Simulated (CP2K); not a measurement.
# Inner-shell spectrum of 2-vinylpyrimidine, part 2 of 3

Where do the core excitations of 2-vinylpyrimidine lie (C K edge), and which settings decide that?

CP2K 2026.2; core excitations of 2-vinylpyrimidine by linear-response TDDFT with core-valence separation.

So far. Step 2 (Relaxing the start structure): The optimisation converged. Bond lengths (Å): C1–C2 1.341, C2–C3 1.470, C3–N4 1.355, C3–N8 1.355, N4–C5 1.336, C5–C6 1.398, C6–C7 1.394, C7–N8 1.341, C–H 1.089 to 1.094.

**4. GW2X correction, C K edge**

Level of this step: core excitations by linear-response TDDFT with core-valence separation, all-electron GAPW, PBEh(45%), GW2X correction of the core level (CP2K).

Changed: GW2X switched on. The orbitals of the earlier run with this functional and basis are copied in, so most of the SCF is skipped.

The input, run.inp:

```
&GLOBAL
  PROJECT mol
  RUN_TYPE ENERGY
  PRINT_LEVEL LOW
  PREFERRED_DIAG_LIBRARY SCALAPACK
&END GLOBAL
&FORCE_EVAL
  &DFT
    BASIS_SET_FILE_NAME EMSL_BASIS_SETS
    POTENTIAL_FILE_NAME POTENTIAL
    AUTO_BASIS RI_XAS MEDIUM
    CHARGE 0
    &MGRID
      CUTOFF 300
      REL_CUTOFF 50
      NGRIDS 5
    &END MGRID
    &QS
      METHOD GAPW
    &END QS
    &POISSON
      PERIODIC NONE
      PSOLVER WAVELET
    &END POISSON
    &SCF
      SCF_GUESS RESTART
      EPS_SCF 1.0E-07
      MAX_SCF 60
    &END SCF
    &XC
      &XC_FUNCTIONAL
        &HYB_GGA_XC_PBEH
          _BETA 0.45
        &END HYB_GGA_XC_PBEH
      &END XC_FUNCTIONAL
      &HF
        FRACTION 0.45
        &MEMORY
          MAX_MEMORY 4800
        &END MEMORY
      &END HF
    &END XC
    &XAS_TDP
      &DONOR_STATES
        DEFINE_EXCITED BY_INDEX
        ATOM_LIST 1 2 3 5 6
        STATE_TYPES 1s 1s 1s 1s 1s
        N_SEARCH 8
        LOCALIZE
      &END DONOR_STATES
      TAMM_DANCOFF T
      N_EXCITED 30
      GRID C 150 200
      &KERNEL
        RI_REGION 3
        &XC_FUNCTIONAL
          &HYB_GGA_XC_PBEH
            _BETA 0.45
          &END HYB_GGA_XC_PBEH
        &END XC_FUNCTIONAL
        &EXACT_EXCHANGE
          FRACTION 0.45
        &END EXACT_EXCHANGE
      &END KERNEL
      &GW2X
      &END GW2X
    &END XAS_TDP
    &LOCALIZE
    &END LOCALIZE
  &END DFT
  &SUBSYS
    &CELL
      ABC 16 16 16
      PERIODIC NONE
    &END CELL
    &TOPOLOGY
      &CENTER_COORDINATES
      &END CENTER_COORDINATES
    &END TOPOLOGY
    &COORD
      C    -2.726885    0.624017    0.010900
      C    -1.847381   -0.356545   -0.240773
      C    -0.389949   -0.225282   -0.100212
      N     0.125524    0.969511    0.277554
      C     1.455079    1.036050    0.390857
      C     2.288250   -0.057388    0.139036
      C     1.658051   -1.240503   -0.243968
      N     0.326443   -1.343234   -0.368256
      H    -2.385907    1.605348    0.340063
      H    -3.797416    0.461222   -0.106716
      H    -2.176909   -1.342975   -0.569479
      H     1.867208    2.002059    0.695534
      H     3.370129    0.011485    0.237362
      H     2.233763   -2.143765   -0.461903
    &END COORD
    &KIND C
      BASIS_SET aug-cc-pVDZ
      POTENTIAL ALL
    &END KIND
    &KIND N
      BASIS_SET aug-cc-pVDZ
      POTENTIAL ALL
    &END KIND
    &KIND H
      BASIS_SET aug-cc-pVDZ
      POTENTIAL ALL
    &END KIND
  &END SUBSYS
&END FORCE_EVAL
```

Started as:

```
$ OMP_NUM_THREADS=2 cp2k.psmp -i run.inp -o run.out
```

Numbers of over 12 decimals in the logs are rounded to 6 here.

What it wrote:

```text
 [... SCF ...]
 Total energy:                                              -341.390479
 [...]
  # Start of calculations for donor state of type 1s for atom   3 of kind C
    The following localized MO(s) have been associated with the donor state(s)
    based on the overlap with the components of a minimal STO basis:
                                             Spin   MO index     overlap(sum)
                                                1          3          0.99215
    The next best overlap for spin 1 is 0.00000 for MO with index    1
    Mulliken population analysis retricted to the associated MO(s) yields:
                                                  Spin  MO index     charge
                                                     1         3      0.992
    - GW2X correction for donor MO with spin  1 and MO index    3:
                             iteration                convergence (eV)
                                     1                       11.519238
                                     2                        2.122071
                                     3                        0.028272
                                     4                        0.000004
      Final GW2X shift for this donor MO (eV):   5.426963
    Calculations done:
    First singlet XAS excitation energy (eV):                287.544795
    Ionization potentials for XPS (GW2X):                    293.631849
  # Start of calculations for donor state of type 1s for atom   5 of kind C
    The following localized MO(s) have been associated with the donor state(s)
    based on the overlap with the components of a minimal STO basis:
                                             Spin   MO index     overlap(sum)
                                                1          4          0.98758
    The next best overlap for spin 1 is 0.00000 for MO with index    1
    Mulliken population analysis retricted to the associated MO(s) yields:
                                                  Spin  MO index     charge
                                                     1         4      0.987
    - GW2X correction for donor MO with spin  1 and MO index    4:
                             iteration                convergence (eV)
[...]
Final GW2X shift for this donor MO (eV):   5.850703
    Calculations done:
    First singlet XAS excitation energy (eV):                287.397946
    Ionization potentials for XPS (GW2X):                    293.477762
  # Computing the RI 3-center Exchange integrals for batch    2(/   3) of 1 atoms of kind: C
  # Start of calculations for donor state of type 1s for atom   6 of kind C
    The following localized MO(s) have been associated with the donor state(s)
    based on the overlap with the components of a minimal STO basis:
                                             Spin   MO index     overlap(sum)
[...]
The next best overlap for spin 1 is 0.00000 for MO with index    1
    Mulliken population analysis retricted to the associated MO(s) yields:
                                                  Spin  MO index     charge
[...]
- GW2X correction for donor MO with spin  1 and MO index    6:
                             iteration                convergence (eV)
[...]
Final GW2X shift for this donor MO (eV):   5.673139
    Calculations done:
    First singlet XAS excitation energy (eV):                287.002527
    Ionization potentials for XPS (GW2X):                    292.226914
  # Computing the RI 3-center Exchange integrals for batch    3(/   3) of 2 atoms of kind: C
  # Start of calculations for donor state of type 1s for atom   1 of kind C
    The following localized MO(s) have been associated with the donor state(s)
    based on the overlap with the components of a minimal STO basis:
                                             Spin   MO index     overlap(sum)
[...]
The next best overlap for spin 1 is 0.00000 for MO with index    1
    Mulliken population analysis retricted to the associated MO(s) yields:
                                                  Spin  MO index     charge
[...]
- GW2X correction for donor MO with spin  1 and MO index    8:
                             iteration                convergence (eV)
[...]
Final GW2X shift for this donor MO (eV):   5.973362
    Calculations done:
    First singlet XAS excitation energy (eV):                286.233802
    Ionization potentials for XPS (GW2X):                    292.093785
  # Start of calculations for donor state of type 1s for atom   2 of kind C
    The following localized MO(s) have been associated with the donor state(s)
    based on the overlap with the components of a minimal STO basis:
                                             Spin   MO index     overlap(sum)
                                                1          7          0.98553
    The next best overlap for spin 1 is 0.00000 for MO with index    1
    Mulliken population analysis retricted to the associated MO(s) yields:
                                                  Spin  MO index     charge
                                                     1         7      0.985
    - GW2X correction for donor MO with spin  1 and MO index    7:
                             iteration                convergence (eV)
[...]
3                        0.022248
                                     4                        0.000003
      Final GW2X shift for this donor MO (eV):   5.932699
    Calculations done:
    First singlet XAS excitation energy (eV):                286.696936
    Ionization potentials for XPS (GW2X):                    292.088075
  !===========================================================================!
  !     End of TDDFPT driven X-rays absorption spectroscopy calculations      !
  !===========================================================================!
 ENERGY| Total FORCE_EVAL ( QS ) energy [hartree]           -339.601402
```

Wall time 56 s (2 threads of Arm Neoverse V2, shared host); peak memory 4 GiB.

The closing ENERGY line (-339.601 Ha) differs from the SCF total energy (-341.390 Ha); it is printed after the GW2X step and isn't used here.

Against PBEh(45%) in aug-cc-pVDZ, the leading lines move by +5.97 eV (C1, to 286.23), +5.94 eV (C2, to 286.70), +5.43 eV (C3, to 287.55), +5.85 eV (C5, to 287.40) and +5.67 eV (C6, to 287.00).

```csv
atom,GW2X shift (eV),core ionisation energy (eV),leading line (eV),term value (eV)
C1,5.97,292.09,286.23,5.86
C2,5.93,292.09,286.70,5.39
C3,5.43,293.63,287.55,6.08
C5,5.85,293.48,287.40,6.08
C6,5.67,292.23,287.00,5.23
```

**5. Another functional, C K edge**

Changed: functional from PBEh(45%) to PBEh(60%).

The input, run.inp:

```
&GLOBAL
  PROJECT mol
  RUN_TYPE ENERGY
  PRINT_LEVEL LOW
  PREFERRED_DIAG_LIBRARY SCALAPACK
&END GLOBAL
&FORCE_EVAL
  &DFT
    BASIS_SET_FILE_NAME EMSL_BASIS_SETS
    POTENTIAL_FILE_NAME POTENTIAL
    AUTO_BASIS RI_XAS MEDIUM
    CHARGE 0
    &MGRID
      CUTOFF 300
      REL_CUTOFF 50
      NGRIDS 5
    &END MGRID
    &QS
      METHOD GAPW
    &END QS
    &POISSON
      PERIODIC NONE
      PSOLVER WAVELET
    &END POISSON
    &SCF
      SCF_GUESS ATOMIC
      EPS_SCF 1.0E-07
      MAX_SCF 60
    &END SCF
    &XC
      &XC_FUNCTIONAL
        &HYB_GGA_XC_PBEH
          _BETA 0.60
        &END HYB_GGA_XC_PBEH
      &END XC_FUNCTIONAL
      &HF
        FRACTION 0.6
        &MEMORY
          MAX_MEMORY 4800
        &END MEMORY
      &END HF
    &END XC
    &XAS_TDP
      &DONOR_STATES
        DEFINE_EXCITED BY_INDEX
        ATOM_LIST 1 2 3 5 6
        STATE_TYPES 1s 1s 1s 1s 1s
        N_SEARCH 8
        LOCALIZE
      &END DONOR_STATES
      TAMM_DANCOFF T
      N_EXCITED 30
      GRID C 150 200
      &KERNEL
        RI_REGION 3
        &XC_FUNCTIONAL
          &HYB_GGA_XC_PBEH
            _BETA 0.60
          &END HYB_GGA_XC_PBEH
        &END XC_FUNCTIONAL
        &EXACT_EXCHANGE
          FRACTION 0.6
        &END EXACT_EXCHANGE
      &END KERNEL
    &END XAS_TDP
    &LOCALIZE
    &END LOCALIZE
  &END DFT
  &SUBSYS
    &CELL
      ABC 16 16 16
      PERIODIC NONE
    &END CELL
    &TOPOLOGY
      &CENTER_COORDINATES
      &END CENTER_COORDINATES
    &END TOPOLOGY
    &COORD
      C    -2.726885    0.624017    0.010900
      C    -1.847381   -0.356545   -0.240773
      C    -0.389949   -0.225282   -0.100212
      N     0.125524    0.969511    0.277554
      C     1.455079    1.036050    0.390857
      C     2.288250   -0.057388    0.139036
      C     1.658051   -1.240503   -0.243968
      N     0.326443   -1.343234   -0.368256
      H    -2.385907    1.605348    0.340063
      H    -3.797416    0.461222   -0.106716
      H    -2.176909   -1.342975   -0.569479
      H     1.867208    2.002059    0.695534
      H     3.370129    0.011485    0.237362
      H     2.233763   -2.143765   -0.461903
    &END COORD
    &KIND C
      BASIS_SET aug-cc-pVDZ
      POTENTIAL ALL
    &END KIND
    &KIND N
      BASIS_SET aug-cc-pVDZ
      POTENTIAL ALL
    &END KIND
    &KIND H
      BASIS_SET aug-cc-pVDZ
      POTENTIAL ALL
    &END KIND
  &END SUBSYS
&END FORCE_EVAL
```

What it wrote:

```text
 [... SCF ...]
 Total energy:                                              -341.411428
 [...]
  # Start of calculations for donor state of type 1s for atom   3 of kind C
    The following localized MO(s) have been associated with the donor state(s)
    based on the overlap with the components of a minimal STO basis:
                                             Spin   MO index     overlap(sum)
                                                1          3          0.99350
[...]
Mulliken population analysis retricted to the associated MO(s) yields:
                                                  Spin  MO index     charge
                                                     1         7      0.987
    Calculations done:
    First singlet XAS excitation energy (eV):                284.888735
  !===========================================================================!
  !     End of TDDFPT driven X-rays absorption spectroscopy calculations      !
  !===========================================================================!
 ENERGY| Total FORCE_EVAL ( QS ) energy [hartree]           -341.411428
```

The job ended after 2.5 min (2 threads; peak memory 3.7 GiB).

Against PBEh(45%) in aug-cc-pVDZ, the leading lines move by +3.99 eV (C1, to 284.25), +4.13 eV (C2, to 284.89), +3.91 eV (C3, to 286.03), +3.86 eV (C5, to 285.41) and +4.16 eV (C6, to 285.49); the strength of C1's goes from 0.0502 to 0.0593. The next line of C1 over the strength cut lies 4.87 eV higher, against 4.11.

**6. Another basis, C K edge**

Changed: basis from aug-cc-pVDZ to 6-311G**.

The input, run.inp:

```
&GLOBAL
  PROJECT mol
  RUN_TYPE ENERGY
  PRINT_LEVEL LOW
  PREFERRED_DIAG_LIBRARY SCALAPACK
&END GLOBAL
&FORCE_EVAL
  &DFT
    BASIS_SET_FILE_NAME EMSL_BASIS_SETS
    POTENTIAL_FILE_NAME POTENTIAL
    AUTO_BASIS RI_XAS MEDIUM
    CHARGE 0
    &MGRID
      CUTOFF 300
      REL_CUTOFF 50
      NGRIDS 5
    &END MGRID
    &QS
      METHOD GAPW
    &END QS
    &POISSON
      PERIODIC NONE
      PSOLVER WAVELET
    &END POISSON
    &SCF
      SCF_GUESS ATOMIC
      EPS_SCF 1.0E-07
      MAX_SCF 60
    &END SCF
    &XC
      &XC_FUNCTIONAL
        &HYB_GGA_XC_PBEH
          _BETA 0.45
        &END HYB_GGA_XC_PBEH
      &END XC_FUNCTIONAL
      &HF
        FRACTION 0.45
        &MEMORY
          MAX_MEMORY 4800
        &END MEMORY
      &END HF
    &END XC
    &XAS_TDP
      &DONOR_STATES
        DEFINE_EXCITED BY_INDEX
        ATOM_LIST 1 2 3 5 6
        STATE_TYPES 1s 1s 1s 1s 1s
        N_SEARCH 8
        LOCALIZE
      &END DONOR_STATES
      TAMM_DANCOFF T
      N_EXCITED 30
      GRID C 150 200
      &KERNEL
        RI_REGION 3
        &XC_FUNCTIONAL
          &HYB_GGA_XC_PBEH
            _BETA 0.45
          &END HYB_GGA_XC_PBEH
        &END XC_FUNCTIONAL
        &EXACT_EXCHANGE
          FRACTION 0.45
        &END EXACT_EXCHANGE
      &END KERNEL
    &END XAS_TDP
    &LOCALIZE
    &END LOCALIZE
  &END DFT
  &SUBSYS
    &CELL
      ABC 16 16 16
      PERIODIC NONE
    &END CELL
    &TOPOLOGY
      &CENTER_COORDINATES
      &END CENTER_COORDINATES
    &END TOPOLOGY
    &COORD
      C    -2.726885    0.624017    0.010900
      C    -1.847381   -0.356545   -0.240773
      C    -0.389949   -0.225282   -0.100212
      N     0.125524    0.969511    0.277554
      C     1.455079    1.036050    0.390857
      C     2.288250   -0.057388    0.139036
      C     1.658051   -1.240503   -0.243968
      N     0.326443   -1.343234   -0.368256
      H    -2.385907    1.605348    0.340063
      H    -3.797416    0.461222   -0.106716
      H    -2.176909   -1.342975   -0.569479
      H     1.867208    2.002059    0.695534
      H     3.370129    0.011485    0.237362
      H     2.233763   -2.143765   -0.461903
    &END COORD
    &KIND C
      BASIS_SET 6-311G**
      POTENTIAL ALL
    &END KIND
    &KIND N
      BASIS_SET 6-311G**
      POTENTIAL ALL
    &END KIND
    &KIND H
      BASIS_SET 6-311G**
      POTENTIAL ALL
    &END KIND
  &END SUBSYS
&END FORCE_EVAL
```

What it wrote:

```text
 [... SCF ...]
 Total energy:                                              -341.419884
 [...]
  # Start of calculations for donor state of type 1s for atom   3 of kind C
    The following localized MO(s) have been associated with the donor state(s)
    based on the overlap with the components of a minimal STO basis:
                                             Spin   MO index     overlap(sum)
                                                1          3          1.00027
[...]
Mulliken population analysis retricted to the associated MO(s) yields:
                                                  Spin  MO index     charge
                                                     1         7      1.000
    Calculations done:
    First singlet XAS excitation energy (eV):                280.516234
  !===========================================================================!
  !     End of TDDFPT driven X-rays absorption spectroscopy calculations      !
  !===========================================================================!
 ENERGY| Total FORCE_EVAL ( QS ) energy [hartree]           -341.419884
```

The job ended after 85 s (2 threads; peak memory 2.6 GiB; 2.3 min of CPU time).

(Part 2 of 3 ends here.)

[Banner, clock and machine lines of the logs are left out without a mark of their own.]

[Logs are printed without paths, hosts, clocks, repeated set-up lines and the standing remarks that a program may print on its own settings, such as how far it seeks lower states.]

[Hosts, paths, dates, database ids (printed as entryN), source tags and the programs' standing remarks are cut or masked in the printed files.]
